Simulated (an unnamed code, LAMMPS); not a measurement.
# Gaps and forces of glassy 85GeO2-15Al2O3 (mol %) (86 atoms) up the ladder of functionals, part 4 of 4

Wanted: a ladder of functionals for glassy 85GeO2-15Al2O3 (mol %) (86 atoms) at one geometry.

unnamed code; Kohn-Sham DFT, PBE, PAW (set soft_2), plane waves.

The cell: 22 Ge, 8 Al and 56 O. The quench rate of 25 K/ps is orders of magnitude faster than experiment. The starting topology of bonds comes from the classical model. The Brillouin zone is sampled at Γ only, in a cell whose shortest periodic width is 11 Å.

So far. Step 8 (Functional PBEsol): Forces differ from the reference by 95 meV/Å r.m.s., 12 % of their size; the pressure by -4.0 GPa and the gap by -0.050 eV. Step 9 (Functional B3LYP): Forces differ from the reference by 134 meV/Å r.m.s., 17 % of their size; the pressure by -3.2 GPa and the gap by +2.0 eV. It took 5.5 min and 17 cycles; the reference's time can't be set against it, since the two runs asked for unlike analyses.

## 11. The reference in detail (continued)

Valence density in the bc plane at fractional x = 0.418, with atoms of Ge and Al and O within 0.2 Å of it. It is the smooth field of the valence electrons, not physical close to the nuclei.

Ten steps, logarithmic in the rise over the least value, from '_' (0 e/Å³) to '@' (25 e/Å³), each cell a mean:
```
____..::::::......____________________....::::::............
..______....____________________________..==####--::--====--
::______________________........________::**@@@@++--++****==
::____________________..--====::..______..==##**----==****==
........::..__________::==****==..______::----::....::----::
..::--==++--..________..==++++--..____..--====--..____......
..::==**##++::________..::::::....____..--====--..______....
..::==****==::____________........______::----::............
____..::--::..__________..::----::..____............::::....
________________________..--++++==::______________........__
________________________..--++++==::..____..________..______
__________________________::----::..______..________________
________..........__________....____________________________
__......--++**--::..________________________________________
::------++@@@@**::..______________________________________..
--====--==##%%++::..______________________________________..
::----::::::--::..________________....____________________..
........__..::::::..__________..--==--::________________....
..________..::::::..__________::++****--..__________..::::..
..__________..::::..__________::++****--..________..::==++--
::..________..::----..________..--==--::__________..==**##++
::..______..::++%%##--....______......____________..--****++
..__....::::::**%%##--......________________________..----::
____..::--::::--==--......____________........________......
```
Columns run along b (10.6 Å), rows up along c (10.6 Å). Atoms in or near the plane, at fractional coordinates: Ge at (0.76, 0.89), Ge at (0.19, 0.38), Al at (0.77, 0.59), O at (0.92, 0.87), O at (0.93, 0.13), O at (0.13, 0.71), O at (0.58, 0.20).

Mean Löwdin charges: Al +1.37, Ge +1.65, O -0.78 e (they miss 0.55 % of the electrons, so they add up to more than the cell's charge). The largest share in the top eV of filled states is O p (98 % of the projected weight), and in the lowest eV of empty states Ge s (42 % of the projected weight).

## 12. Local order

These statistics describe the geometry on which the runs were made.

Density 3.77 g/cm³, 13.89 Å³ an atom.

Pair distribution functions g(r), in bins of 0.2 Å:

```csv
r (Å),total,O-O,O-Ge,O-Al,Ge-Ge,Ge-Al,Al-Al
1.60,1.24,0.00,2.48,3.43,0.00,0.00,0.00
1.80,3.74,0.00,8.77,6.71,0.00,0.00,0.00
2.00,0.10,0.00,0.10,0.55,0.00,0.00,0.00
2.20,0.05,0.00,0.15,0.00,0.00,0.00,0.00
2.40,0.02,0.05,0.00,0.00,0.00,0.00,0.00
2.60,0.68,1.61,0.00,0.00,0.00,0.00,0.00
2.80,1.77,4.03,0.15,0.14,0.00,0.00,0.00
3.00,0.99,1.61,0.25,0.47,0.42,2.08,4.92
3.20,0.99,0.92,0.37,0.93,2.08,4.46,1.52
3.40,0.96,0.68,0.70,0.74,3.64,2.13,1.30
3.60,0.78,0.77,0.89,1.05,0.29,0.21,0.00
3.80,0.92,0.63,1.41,0.95,0.68,0.38,0.99
4.00,1.19,0.74,1.69,1.94,0.72,0.49,0.92
4.20,1.09,0.45,1.69,1.88,0.55,1.52,0.00
4.40,1.21,0.72,1.66,1.92,1.22,0.97,0.00
4.60,1.23,1.05,1.46,1.16,1.11,1.66,0.00
4.80,0.89,0.97,0.76,0.65,1.36,0.93,1.27
5.00,0.93,1.27,0.67,0.46,0.63,1.08,2.40
5.20,1.04,1.53,0.61,0.47,1.23,0.81,0.56
```

Bonds by pair of elements; cutoffs follow the first minimum of g(r), held within bounds set by covalent radii, and pairs that aren't listed don't count as bonded:

```csv
pair A-B,cutoff (Å),bonds,mean length (Å),spread (Å),shortest (Å),B about A,A about B
O-Ge,2.08,88,1.73,0.04,1.67,1.57,4
O-Al,2.33,31,1.76,0.09,1.64,0.554,3.88
```

How many atoms have how many bonded neighbours:

| element | mean | 2 | 3 | 4 |
| --- | --- | --- | --- | --- |
| Al | 3.88 | 0 | 1 | 7 |
| Ge | 4 | 0 | 0 | 22 |
| O | 2.12 | 49 | 7 | 0 |

Oxygen atoms by the number of network formers (Si, P, Ge, B, Al, As, Ga) bound to them:

| network formers bound to O | O atoms | per cent |
| --- | --- | --- |
| 0 | 0 | 0 |
| 1 | 0 | 0 |
| 2 | 49 | 87.5 |
| 3 | 7 | 12.5 |

Network units: each former by its oxygen neighbours and how many of them bridge to another former:

```
former  O neighbours  bridging O  atoms
    Ge             4           4     22
    Al             3           3      1
    Al             4           4      7
```

Rings of the network by King's shortest-path rule, up to 12 atoms, one path for each pair of neighbours; H, halogens, alkali and alkaline-earth atoms are left out, and the last column divides by all other atoms, bonded or not:

```
ring size (atoms)  rings  per network atom
                6      4             0.047
                8      6              0.07
               10     19             0.221
               12     23             0.267
```

For some of the pairs, g(r) has its first main peak near 2.8 Å (O-O), 1.7 Å (O-Ge), 1.7 Å (O-Al), 3.3 Å (Ge-Ge) and 3.2 Å (Ge-Al). By these cutoffs 88 % of Al atoms have 4, all Ge atoms have 4 and 88 % of O atoms have 2 bonded neighbours. 88 % of the oxygens bridge two formers (Ge and Al) and 0 % are non-bridging; 12 % join three. The commonest Ge unit has 4 oxygens, 4 of them shared with other formers (22 of 22 atoms). Rings of 12 atoms are the most common (44 % of those counted); sizes run from 6 to 12, where the search stops.

The surroundings of O85, whose charge lies farthest from its element's mean, nearest first, numbered as they follow in the input and with coordinates relative to it.

```
atom      x      y      z  distance (Å)  bonds  Löwdin charge (e)     Fx     Fy  Fz (eV/Å)
 O85   0.00   0.00   0.00          0.00      2              -0.90  -0.37  -0.47       0.07
Al25   1.49   0.71   0.26          1.67      4               1.34   0.84  -0.19       0.52
Al27  -1.61  -0.52  -0.22          1.71      4               1.36   0.96  -0.15      -0.28
 O59  -2.30   0.34  -1.56          2.80      2              -0.81  -0.92   0.56       0.56
 O80  -2.46   0.13   1.35          2.81      3              -0.78  -0.76  -0.52      -1.50
 O49   2.58  -0.01  -1.21          2.85      3              -0.73  -0.90   1.35       1.69
 O36  -1.74  -2.15  -0.85          2.89      2              -0.80  -0.13  -0.49       0.17
 O81   1.67   2.39   0.13          2.92      2              -0.81  -0.79   0.45      -1.10
 O77   1.37  -2.59   0.09          2.94      2              -0.73  -1.68   0.39      -0.09
 O55   2.54   0.08   1.48          2.94      2              -0.84  -0.56  -0.64      -0.29
```

The column of bonds counts only the pairs O-Ge within 2.08 Å, O-Al within 2.33 Å; other neighbours, such as metal atoms beside each other in a compound, aren't counted, and periodic images can show an atom twice.

## 13. Summary of results

```
free energy per atom                             : -1518.3006 eV/atom
pressure                                         : 8.607 GPa
r.m.s. force component                           : 0.8022 eV/Å
gap (highest filled to lowest empty level) : 2.07 eV
wall time of the 7 DFT runs                      : 20 min
```

**Reading.** In order of size, the gap is 1.95 eV (LDA), 2.02 eV (PBEsol), 2.07 eV (PBE), 2.65 eV (r2SCAN), 3.84 eV (HSE06), 4.06 eV (B3LYP) and 4.60 eV (PBE0). Among the changes of functional, dispersion, potentials or spin set against this reference, functional LDA moves the forces most, by 193 meV/Å r.m.s. (24 %). The gap changes by +1.77 eV with HSE06.

The highest filled and lowest empty levels differ by 2.07 eV (at Γ alone); a semilocal functional tends to put such gaps too low. In a disordered cell it changes from sample to sample, and tail or defect levels can set it. With the cutoffs above, 88 % of Al atoms have 4, all Ge atoms have 4 and 88 % of O atoms have 2 bonded neighbours. 88 % of the oxygens bridge two formers (Ge and Al) and 0 % are non-bridging; 12 % join three.

Caveats: The geometry was minimised with a classical potential after classical dynamics and isn't relaxed at this level: its force components are 0.80 eV/Å r.m.s. The classical run held zero pressure, yet DFT finds 8.6 GPa in this frame, which points to a density or bond lengths far off those of this functional.

Measured cost of this study's runs, whether or not they are used above (Al4Ge11O28, 86 atoms), on shared hosts:

| program | run | level | k-mesh | cutoff | hardware | wall time |
| --- | --- | --- | --- | --- | --- | --- |
| unnamed code | SCF and DOS | PBE | 1×1×1 | 420 eV | 4 threads of Arm Neoverse V2 | 22 s |
| unnamed code | SCF and DOS | HSE06 | 1×1×1 | 420 eV | 4 threads of Arm Neoverse V2 | 6.3 min |
| unnamed code | SCF and DOS | r2SCAN | 1×1×1 | 500 eV | 4 threads of Arm Neoverse V2 | 42 s |
| unnamed code | SCF and DOS | LDA | 1×1×1 | 420 eV | 4 threads of Arm Neoverse V2 | 19 s |
| unnamed code | SCF and DOS | PBE0 | 1×1×1 | 420 eV | 4 threads of Arm Neoverse V2 | 6.6 min |
| unnamed code | SCF and DOS | PBEsol | 1×1×1 | 420 eV | 4 threads of Arm Neoverse V2 | 21 s |
| unnamed code | SCF and DOS | B3LYP | 1×1×1 | 420 eV | 4 threads of Arm Neoverse V2 | 5.5 min |

[Logs are printed without paths, hosts, clocks, repeated set-up lines and the standing remarks that a program may print on its own settings, such as how far it seeks lower states.]

[Hosts, paths, dates, database ids (printed as entryN), source tags and the programs' standing remarks are cut or masked in the printed files.]
